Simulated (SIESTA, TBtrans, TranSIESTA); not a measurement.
# Zr chain with one bond drawn out by 0.3 Å: electron transport, first of a series, part 5 of 5

How does the conductance change along a series of junctions, the first being Zr chain with one bond drawn out by 0.3 Å? The current runs along the third cell vector; the first and last atoms are layers of the leads.

SIESTA 5.4.2, TranSIESTA 5.4.2 and TBtrans 5.4.2; PBEsol, numerical atomic orbitals (DZP), PseudoDojo norm-conserving files converted to PSML; Green functions with half-infinite leads (the session's first sound run).

So far, conductance (G₀): step 4 (T(E) at 0 V) 4.49; step 11 (another cell, case stretch 1.2 Å) 1.63; step 14 (another cell, case stretch 1.8 Å) 0.956; step 17 (another cell, case stretch 2.5 Å) 0.535; step 20 (another cell, case stretch 3.2 Å) 0.172.

## 22. Transmission and current under bias, box 9 × 9 × 29.2 Å, case stretch 3.2 Å, bias 0.5 V

This step: PBEsol, numerical atomic orbitals (DZP), PseudoDojo norm-conserving files converted to PSML; open system by non-equilibrium Green functions (TBtrans 5.4.2).

Input file TBT.fdf:

```
TS.Voltage 0.5 eV
%block TBT.k
  1 0 0 0.0
  0 1 0 0.0
  0 0 1 0.0
%endblock TBT.k
%block TBT.Contour.line
  from -2.0125 eV to 2.0125 eV
  delta 0.025 eV
  method mid-rule
%endblock TBT.Contour.line
TBT.T.Bulk true
TBT.DOS.Gf true
TBT.T.Eig 3
TBT.Elecs.Eta 0.0001 eV
TBT.DOS.A true
TBT.Current.Orb true
%include DEV.fdf
```

Run with:

```
$ OMP_NUM_THREADS=1 mpirun -n 4 tbtrans TBT.fdf > s5.tbt0.5.out
```

Output:

```text
[set-up: chosen lines alone; mixer, timer, moment and ruler lines and repeats of a warning are left out throughout]
                           *  WELCOME TO TBtrans  *
reinit: Reading from file TBT.fdf
reinit: System Label: DEV
tbt: Number of transport k-points = 1
tbt: Electronic temperature (reference)             =  300.0000 K
tbt: Voltage                                        =    0.5000 Volts
tbt:           >> Electrodes <<
tbt: >> Left
tbt:   Chemical shift                               =    0.250000 eV
tbt:   Electronic temperature                       =  300.000000 K
[...]
tbt:   Chemical shift                               =   -0.250000 eV
tbt:   Electronic temperature                       =  300.000000 K
tbt:   Electrode self-energy imaginary Eta          =  0.1000E-03 eV
ts:              >> TBtrans contour <<
 Left principal cell is perfect!
 Right principal cell is perfect!
Region (4): [A]-device
  [ 4 -- 7 ]
  [ 1 -- 3 ]
  [ 4 -- 5 ]
  [ 8 -- 10 ]
  [ 6 -- 7 ]
Region (4): [TRI] device region
tbt: [memory] sum of electrode and sparse: 722.023 kB
tbt: Estimated file size of DEV.TBT.nc: 2.169 MB
[...]
Currents (ensure entire Fermi function window):
Left -> Right, V [V] / I [A]: 0.500000     V / 0.336899E-05 A
Left -> Right, V [V] / P [W]: 0.500000     V / -.783857E-06 W
```

Elapsed: 1.5 s, on 4 MPI ranks of Arm Neoverse V2, shared host; peak memory 0.22 GiB.

The current is 6.74 μA for both spins, so I/V is 0.174 G0. TBtrans prints one spin, half of that. By hand: Landauer's sum over the window from -0.25 to 0.25 eV: T at five even points is 0.144, 0.157, 0.172, 0.190, 0.209, Simpson's rule gives a mean of 0.174, and I ≈ 77.48 µS × 0.174 × 0.5 V = 6.73 μA, with sharp Fermi edges.

## 23. The series

This step: conductance over a series of junctions (SIESTA post-processed).

The members are gathered to read the trend.

Table of conductance by stretch:

| stretch (Å) | conductance (G0 = 2e²/h, a cell) |
| --- | --- |
| 0.30 | 4.49 |
| 0.70 | 2.96 |
| 1.20 | 1.63 |
| 1.80 | 0.956 |
| 2.50 | 0.535 |
| 3.20 | 0.172 |

Thermopower against stretch:

| stretch (Å) | thermopower (μV/K) |
| --- | --- |
| 0.30 | -24.0 |
| 0.70 | -29.6 |
| 1.20 | -24.3 |
| 1.80 | -6.38 |
| 2.50 | -4.32 |
| 3.20 | -5.85 |

## 24. T(E) at 0 V: mesh = 100

This step: PBEsol, numerical atomic orbitals (DZP), PseudoDojo norm-conserving files converted to PSML; open system by non-equilibrium Green functions (TBtrans 5.4.2).

Changed here: stretch 0.3 Å; mesh cutoff 100 Ry. The real-space mesh must resolve the hardest pseudopotential. The electrode was run again at this level first. The self-consistent run for this step, of the same form as before, is left out; it ended after 32 cycles with 0.0061 electron out of balance.

TBT.fdf, as its differences from that of step 22:

```diff
@@ -1,2 +1,2 @@
-TS.Voltage 0.5 eV
+TS.Voltage 0 eV
 %block TBT.k
```

Run with:

```
$ OMP_NUM_THREADS=1 mpirun -n 4 tbtrans TBT.fdf > s0.v0.tbt0.out
```

Output:

```text
[set-up: chosen lines alone; mixer, timer, moment and ruler lines and repeats of a warning are left out throughout]
                           *  WELCOME TO TBtrans  *
reinit: Reading from file TBT.fdf
reinit: System Label: DEV
tbt: Number of transport k-points = 1
tbt: Electronic temperature (reference)             =  300.0000 K
tbt: No applied bias
tbt:           >> Electrodes <<
tbt: >> Left
tbt:   Chemical shift                               =    0.000000 eV
tbt:   Electronic temperature                       =  300.000000 K
[...]
tbt:   Chemical shift                               =    0.000000 eV
tbt:   Electronic temperature                       =  300.000000 K
tbt:   Electrode self-energy imaginary Eta          =  0.1000E-03 eV
ts:              >> TBtrans contour <<
 Left principal cell is perfect!
 Right principal cell is perfect!
Region (4): [A]-device
  [ 4 -- 7 ]
  [ 1 -- 3 ]
  [ 4 -- 6 ]
  [ 8 -- 10 ]
  [ 5 -- 7 ]
Region (3): [TRI] device region
tbt: [memory] sum of electrode and sparse: 804.250 kB
tbt: Estimated file size of DEV.TBT.nc: 3.139 MB
[...]
Currents (ensure entire Fermi function window):
Left -> Right, V [V] / I [A]:  0.00000     V /  0.00000     A
Left -> Right, V [V] / P [W]:  0.00000     V /  0.00000     W
```

Wall time 1.5 s (4 MPI ranks); peak memory 0.22 GiB.

The conductance is 4.49 G0, within 0.5 % of that of the case stretch 0.3 Å.

## 25. Side by side

The runs compared:

| case | conductance (G₀) | thermopower (μV/K) |
| --- | --- | --- |
| stretch 0.3 Å | 4.488 | -23.96 |
| stretch 0.7 Å | 2.962 | -29.58 |
| stretch 1.2 Å | 1.627 | -24.29 |
| stretch 1.8 Å | 0.9562 | -6.379 |
| stretch 2.5 Å | 0.5346 | -4.317 |
| stretch 3.2 Å | 0.1715 | -5.855 |
| stretch 0.3 Å; mesh cutoff 100 Ry | 4.487 | -23.97 |

The runs together. Table of transmission by energy, zero at the Fermi level:

| energy (eV) | stretch 0.3 Å | stretch 0.7 Å | stretch 1.2 Å | stretch 2.5 Å | stretch 3.2 Å | stretch 0.3 Å; mesh cutoff 100 Ry |
| --- | --- | --- | --- | --- | --- | --- |
| -2.000 | 0.995 | 0.999 | 0.834 | 0.0855 | 0.0175 | 0.995 |
| -1.800 | 0.995 | 1.000 | 0.916 | 0.143 | 0.0317 | 0.995 |
| -1.600 | 0.995 | 0.999 | 0.956 | 0.212 | 0.0512 | 0.995 |
| -1.400 | 1.82 | 1.12 | 0.986 | 0.279 | 0.0733 | 1.82 |
| -1.200 | 2.24 | 1.29 | 1.02 | 0.329 | 0.0927 | 2.24 |
| -1.000 | 2.83 | 1.53 | 1.07 | 0.355 | 0.104 | 2.84 |
| -0.800 | 3.24 | 1.82 | 1.14 | 0.371 | 0.110 | 3.24 |
| -0.600 | 3.41 | 2.05 | 1.22 | 0.392 | 0.117 | 3.40 |
| -0.400 | 3.49 | 2.19 | 1.28 | 0.427 | 0.128 | 3.49 |
| -0.200 | 3.53 | 2.28 | 1.32 | 0.476 | 0.147 | 3.53 |
| 0.000 | 4.54 | 2.67 | 1.44 | 0.534 | 0.171 | 4.54 |
| 0.050 | 5.45 | 3.89 | 2.11 | 0.551 | 0.178 | 5.45 |
| 0.075 | 5.47 | 3.94 | 2.11 | 0.559 | 0.182 | 5.47 |
| 0.125 | 5.48 | 3.90 | 1.96 | 0.573 | 0.190 | 5.48 |
| 0.200 | 5.46 | 3.73 | 1.73 | 0.596 | 0.201 | 5.46 |
| 0.400 | 5.35 | 3.12 | 1.47 | 0.654 | 0.235 | 5.35 |
| 0.600 | 5.15 | 2.74 | 1.40 | 0.708 | 0.270 | 5.15 |
| 0.800 | 4.91 | 2.56 | 1.37 | 0.753 | 0.305 | 4.91 |
| 1.000 | 4.67 | 2.45 | 1.33 | 0.790 | 0.339 | 4.67 |
| 1.200 | 4.48 | 2.21 | 1.19 | 0.817 | 0.367 | 4.48 |
| 1.400 | 2.39 | 1.32 | 1.04 | 0.834 | 0.389 | 2.39 |
| 1.600 | 2.08 | 1.27 | 1.03 | 0.842 | 0.400 | 2.08 |
| 1.625 | 2.03 | 1.26 | 1.03 | 0.842 | 0.400 | 2.03 |
| 1.800 | 1.69 | 1.21 | 1.02 | 0.836 | 0.396 | 1.69 |
| 2.000 | 1.63 | 1.17 | 1.02 | 0.806 | 0.368 | 1.63 |

## 26. What came out

| Property | Result |
| --- | --- |
| conductance, stretch 0.3 Å | 4.49 G₀ |
| conductance, stretch 0.3 Å; mesh cutoff 100 Ry, no harm here | 4.49 G₀ |

What this shows: The conductance goes from 4.49 to 0.172 G0 as the stretch goes from 0.3 to 3.2 Å, falling at every step. In the case stretch 0.3 Å the junction passes 86 % of what the lead's channels allow (their thermal mean is 5.22), close to ballistic. The geometry stands as built, unrelaxed. No spin polarisation was allowed, although thin structures of Zr can carry moments. A band edge of the lead lies within 0.04 eV of the Fermi level in the cases stretch 0.3 Å, stretch 0.7 Å, stretch 1.2 Å, stretch 1.8 Å and stretch 2.5 Å, so small shifts move those values. The leads are evenly spaced chains of single atoms, an idealisation: real ones can dimerise or buckle, and some carry moments. Of the session's 36 records, 13 are not shown: repeated electrode runs and relaxations, cycles of the same form as earlier ones, some side tests of settings, or summaries that rest on unsound runs.

[Logs are printed without paths, hosts, clocks, repeated set-up lines and the standing remarks that a program may print on its own settings, such as how far it seeks lower states.]

[Hosts, paths, dates, database ids (printed as entryN), source tags and the programs' standing remarks are cut or masked in the printed files.]

[The hand estimate by Mott's formula is printed only where it lies within 25 % of the full integral.]
